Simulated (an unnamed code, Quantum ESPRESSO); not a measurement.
# Ballistic transmission: 1 layers of LiF(001) between Al(100) leads, part 3 of 4

Aim: the zero-bias transmission with pwcond for this junction: 1 layers of LiF(001) between Al(100) leads.

Quantum ESPRESSO 7.5; plane-wave DFT, PBEsol, GBRV ultrasoft pseudopotentials; cross-check by the unnamed code with PAW datasets.

So far. Step 2 (Ground state): The run needed 25 iterations to bring the estimated error under 1e-07 Ry; the largest force on any atom, held or free, is 0.51 eV/Å. Step 3 (The open system): At no point does T exceed the number of channels.

### Step 4. The open system, with ewind = 2.0 and epsproj = 0.001

Level of this step: transmission by pwcond, lead and junction from one cell; plane-wave DFT, PBEsol, GBRV ultrasoft pseudopotentials (Quantum ESPRESSO).

A sensitivity test on the input.

File cond.w.in:

```
&inputcond
  outdir = './out'
  prefixt = 'scf'
  tran_file = 'cond.w.dat'
  bdl = 2.8284271247
  bds = 10.0955245393
  ikind = 1
  ewind = 2.0
  epsproj = 0.001
  nz1 = 7
  energy0 = 0.4
  denergy = -0.4
/
15
  0.00000000 0.00000000 0.01562500
  0.00000000 0.12500000 0.06250000
  0.00000000 0.25000000 0.06250000
  0.00000000 0.37500000 0.06250000
  0.00000000 0.50000000 0.03125000
  0.12500000 0.12500000 0.06250000
  0.12500000 0.25000000 0.12500000
  0.12500000 0.37500000 0.12500000
  0.12500000 0.50000000 0.06250000
  0.25000000 0.25000000 0.06250000
  0.25000000 0.37500000 0.12500000
  0.25000000 0.50000000 0.06250000
  0.37500000 0.37500000 0.06250000
  0.37500000 0.50000000 0.06250000
  0.50000000 0.50000000 0.01562500
3
```

Started as:

```bash
> OMP_NUM_THREADS=1 mpirun -n 2 pwcond.x -in cond.w.in > cond.w.out
```

What it wrote:

```text
[banner, memory and clock lines left out]
Program PWCOND v.7.5 starts
[citation notice left out]

[...]
./out/scf.save/

     IMPORTANT: XC functional enforced from input :
     Exchange-correlation= PBESOL
                           (   1   4  10   8   0   0   0)
     Any further DFT definition will be discarded
     Please, verify this is what you really want

     Reading collected, re-writing distributed wavefunctions

===== INPUT FILE containing all the regions =====

     GEOMETRY:

     lattice parameter (alat)  =       5.3984  a.u.
     the volume                =    1588.2709 (a.u.)^3
     the cross section         =      29.1427 (a.u.)^2
     l of the unit cell        =      10.0955 (alat)
     number of atoms/cell      =           15
     number of atomic types    =            3

     crystal axes: (cart. coord. in units of alat)
               a(1) = (  1.0000  0.0000  0.0000 )
               a(2) = (  0.0000  1.0000  0.0000 )
               a(3) = (  0.0000  0.0000 10.0955 )

   Cartesian axes

     site n.     atom                  positions (alat units)
          1        Al     tau(  1)=(  0.0000  0.0000 10.0955  )
          2        Al     tau(  2)=(  0.5000  0.5000  0.7071  )
          3        Al     tau(  3)=(  0.0000  0.0000  1.4142  )
          4        Al     tau(  4)=(  0.5000  0.5000  2.1213  )
          5        Al     tau(  5)=(  0.0000  0.0000  2.8284  )
          6        Al     tau(  6)=(  0.5000  0.5000  3.5355  )
          7        F      tau(  7)=(  0.5000  0.5000  4.3407  )
          8        Li     tau(  8)=(  0.0000  0.0000  4.3407  )
          9        Al     tau(  9)=(  0.5000  0.5000  5.1458  )
         10        Al     tau( 10)=(  0.0000  0.0000  5.8529  )
         11        Al     tau( 11)=(  0.5000  0.5000  6.5600  )
         12        Al     tau( 12)=(  0.0000  0.0000  7.2671  )
         13        Al     tau( 13)=(  0.5000  0.5000  7.9742  )
         14        Al     tau( 14)=(  0.0000  0.0000  8.6813  )
         15        Al     tau( 15)=(  0.5000  0.5000  9.3884  )

     nr1s                      =           24
     nr2s                      =           24
     nr3s                      =          225
     nr1sx                     =           24
     nr2sx                     =           24
     nr3sx                     =          225
     nr1                       =           25
     nr2                       =           25
     nr3                       =          250
     nr1x                      =           25
     nr2x                      =           25
     nr3x                      =          250

 _______________________________
  Radii of nonlocal spheres:

     type       ibeta     ang. mom.          radius (alat units)
       Al         1         0                    0.3554
       Al         2         1                    0.3554
       Al         3         2                    0.3554
       F          1         0                    0.2615
       F          2         0                    0.2615
       F          3         1                    0.2615
       F          4         1                    0.2615
       Li         1         0                    0.3735
       Li         2         0                    0.3735
       Li         3         0                    0.3735
       Li         4         1                    0.3735
       Li         5         1                    0.3735
----- General information -----

--- T calc. with identical leads (ikind=1) ---

     nrx                       =           24
     nry                       =           24
     nz1                       =            7

     energy0               =         4.0E-01
     denergy               =        -4.0E-01
     nenergy               =          3
     ecut2d                =         4.0E+01
     ewind                 =         2.0E+00
     epsproj               =         1.0E-03

     number of k_|| points=   15
                       cryst. coord.
        k(    1) = (   0.0000000   0.0000000), wk =   0.0156250
        k(    2) = (   0.0000000   0.1250000), wk =   0.0625000
[...]
k(   15) = (   0.5000000   0.5000000), wk =   0.0156250
----- Information about left/right lead -----

     nocros                   =            9
     noins                    =           27
     norb                     =           45
     norbf                    =          107
     nrz                      =           63

      iorb      type   ibeta   ang. mom.   m       position (alat)
        1        1       1        0        1   taunew(   1)=(  0.0000  0.0000  0.0000)
        2        1       2        1        1   taunew(   2)=(  0.0000  0.0000  0.0000)
[...]
45        1       3        2        5   taunew(  45)=(  0.0000  0.0000  2.8284)
    k slab    z(k)  z(k+1)     crossing(iorb=1,norb)
    1   0.0000 0.0449 0.0449   111111111000000000000000000000000000000000000
    2   0.0449 0.0898 0.0449   111111111000000000000000000000000000000000000
[...]
63   2.7835 2.8284 0.0449   000000000000000000000000000000000000111111111
----- Information about scattering region -----

     noins                    =           89
     norb                     =          107
     norbf                    =          107
     nrz                      =          162

      iorb      type   ibeta   ang. mom.   m       position (alat)
        1        1       1        0        1   taunew(   1)=(  0.0000  0.0000  0.0000)
        2        1       2        1        1   taunew(   2)=(  0.0000  0.0000  0.0000)
[...]
107        1       3        2        5   taunew( 107)=(  0.0000  0.0000  7.2671)
 ngper, shell number =           97          16
 ngper, n2d =           97          32
---  E-Ef =    0.4000000  k =    0.0000000   0.0000000
---  ie =          1  ik =          1
 Nchannels of the left tip =            1
 Right moving states:
   k1(2pi/a)   k2(2pi/a)   E-Ef (eV)
   0.2730569  -0.0000006   0.4000000
 Left moving states:
   k1(2pi/a)   k2(2pi/a)   E-Ef (eV)
  -0.2730569  -0.0000006   0.4000000

 to transmit
 Band j to band i transmissions and reflections:
    j         i     |T_ij|^2    |R_ij|^2

    1 -->     1     0.15783     0.84217
   Total T_j, R_j =    0.15783  0.84217

E-Ef(ev), T(x2 spins) =    0.4000000   0.3156599
---  E-Ef =    0.0000000  k =    0.0000000   0.0000000
---  ie =          2  ik =          1
 Nchannels of the left tip =            1
 Right moving states:
   k1(2pi/a)   k2(2pi/a)   E-Ef (eV)
   0.2296946  -0.0000006   0.0000000
 Left moving states:
   k1(2pi/a)   k2(2pi/a)   E-Ef (eV)
  -0.2296946  -0.0000006   0.0000000

 to transmit
 Band j to band i transmissions and reflections:
    j         i     |T_ij|^2    |R_ij|^2

    1 -->     1     0.14819     0.85181
   Total T_j, R_j =    0.14819  0.85181

E-Ef(ev), T(x2 spins) =    0.0000000   0.2963715
---  E-Ef =   -0.4000000  k =    0.0000000   0.0000000
---  ie =          3  ik =          1
 Nchannels of the left tip =            1
 Right moving states:
   k1(2pi/a)   k2(2pi/a)   E-Ef (eV)
   0.1847046  -0.0000006  -0.4000000
 Left moving states:
   k1(2pi/a)   k2(2pi/a)   E-Ef (eV)
  -0.1847046  -0.0000006  -0.4000000

 to transmit
 Band j to band i transmissions and reflections:
    j         i     |T_ij|^2    |R_ij|^2

    1 -->     1     0.13639     0.86361
   Total T_j, R_j =    0.13639  0.86361

E-Ef(ev), T(x2 spins) =   -0.4000000   0.2727767
 ngper, shell number =           95          47
 ngper, n2d =           95          32
[... further energies and points left out ...]
---  E-Ef =    0.4000000  k =    0.5000000   0.5000000
---  ie =          1  ik =         15
 Nchannels of the left tip =            2
 Right moving states:
   k1(2pi/a)   k2(2pi/a)   E-Ef (eV)
   0.2493399  -0.0000014   0.4000000
   0.2493399  -0.0000014   0.4000000
 Left moving states:
   k1(2pi/a)   k2(2pi/a)   E-Ef (eV)
  -0.2493399  -0.0000014   0.4000000
  -0.2493399  -0.0000014   0.4000000

 to transmit
 Band j to band i transmissions and reflections:
    j         i     |T_ij|^2    |R_ij|^2

    1 -->     1     0.02107     0.77580
    1 -->     2     0.00000     0.20313
   Total T_j, R_j =    0.02107  0.97893

    2 -->     1     0.00000     0.20313
    2 -->     2     0.02107     0.77580
   Total T_j, R_j =    0.02107  0.97893

E-Ef(ev), T(x2 spins) =    0.4000000   0.0842944
---  E-Ef =    0.0000000  k =    0.5000000   0.5000000
---  ie =          2  ik =         15
 Nchannels of the left tip =            4
 Right moving states:
   k1(2pi/a)   k2(2pi/a)   E-Ef (eV)
  -0.1301896   0.0000004   0.0000000
  -0.1347334  -0.0000003   0.0000000
   0.1704286  -0.0000015   0.0000000
   0.1704286  -0.0000015   0.0000000
 Left moving states:
   k1(2pi/a)   k2(2pi/a)   E-Ef (eV)
   0.1301896   0.0000004   0.0000000
   0.1347334  -0.0000003   0.0000000
  -0.1704286  -0.0000015   0.0000000
  -0.1704286  -0.0000015   0.0000000

 to transmit
 Band j to band i transmissions and reflections:
    j         i     |T_ij|^2    |R_ij|^2

    1 -->     1     0.01561     0.98439
    1 -->     2     0.00000     0.00000
    1 -->     3     0.00000     0.00000
    1 -->     4     0.00000     0.00000
   Total T_j, R_j =    0.01561  0.98439

    2 -->     1     0.00000     0.00000
    2 -->     2     0.00060     0.99940
    2 -->     3     0.00000     0.00000
    2 -->     4     0.00000     0.00000
   Total T_j, R_j =    0.00060  0.99940

    3 -->     1     0.00000     0.00000
    3 -->     2     0.00000     0.00000
    3 -->     3     0.01879     0.87381
    3 -->     4     0.00000     0.10739
   Total T_j, R_j =    0.01879  0.98121

    4 -->     1     0.00000     0.00000
    4 -->     2     0.00000     0.00000
    4 -->     3     0.00000     0.10739
    4 -->     4     0.01879     0.87381
   Total T_j, R_j =    0.01879  0.98121

E-Ef(ev), T(x2 spins) =    0.0000000   0.1076081
---  E-Ef =   -0.4000000  k =    0.5000000   0.5000000
---  ie =          3  ik =         15
 Nchannels of the left tip =            4
 Right moving states:
   k1(2pi/a)   k2(2pi/a)   E-Ef (eV)
   0.0857772  -0.0000015  -0.4000000
   0.0857772  -0.0000015  -0.4000000
  -0.2667246   0.0000004  -0.4000000
  -0.2694819  -0.0000002  -0.4000000
 Left moving states:
   k1(2pi/a)   k2(2pi/a)   E-Ef (eV)
  -0.0857772  -0.0000015  -0.4000000
  -0.0857772  -0.0000015  -0.4000000
   0.2667246   0.0000004  -0.4000000
   0.2694819  -0.0000002  -0.4000000

 to transmit
 Band j to band i transmissions and reflections:
    j         i     |T_ij|^2    |R_ij|^2

    1 -->     1     0.01544     0.92807
    1 -->     2     0.00000     0.05649
    1 -->     3     0.00000     0.00000
    1 -->     4     0.00000     0.00000
   Total T_j, R_j =    0.01544  0.98456

    2 -->     1     0.00000     0.05649
    2 -->     2     0.01544     0.92807
    2 -->     3     0.00000     0.00000
    2 -->     4     0.00000     0.00000
   Total T_j, R_j =    0.01544  0.98456

    3 -->     1     0.00000     0.00000
    3 -->     2     0.00000     0.00000
    3 -->     3     0.02401     0.97599
    3 -->     4     0.00000     0.00000
   Total T_j, R_j =    0.02401  0.97599

    4 -->     1     0.00000     0.00000
    4 -->     2     0.00000     0.00000
    4 -->     3     0.00000     0.00000
    4 -->     4     0.00042     0.99958
   Total T_j, R_j =    0.00042  0.99958

E-Ef(ev), T(x2 spins) =   -0.4000000   0.1106071
   T_tot     0.40000      0.20437E+00
   T_tot     0.00000      0.32549E+00
   T_tot    -0.40000      0.17437E+00

[...]
```

The changed values were drawn from a wide range, not chosen for quality; the comparison shows what they did here together.

Beside the run it was changed from:

```
                                  quantity  this run  unchanged run  difference
 transmission at the Fermi level, one spin    0.1627         0.1583      0.0045
lead channels at the Fermi level, one spin     1.703          1.703           0
```

Over all energies T moves by up to 0.0045, at 0 eV.

The physical values in this table move by up to 2.8 %.

[end of part 3 of 4]

[Logs are printed without paths, hosts, clocks, repeated set-up lines and the standing remarks that a program may print on its own settings, such as how far it seeks lower states.]

[Hosts, paths, dates, database ids (printed as entryN), source tags and the programs' standing remarks are cut or masked in the printed files.]

[Maps of the electrostatic potential energy from the unnamed code leave out the sawtooth potential of an applied field or a dipole correction, so their vacuum need not be flat; planar profiles and work functions include it.]
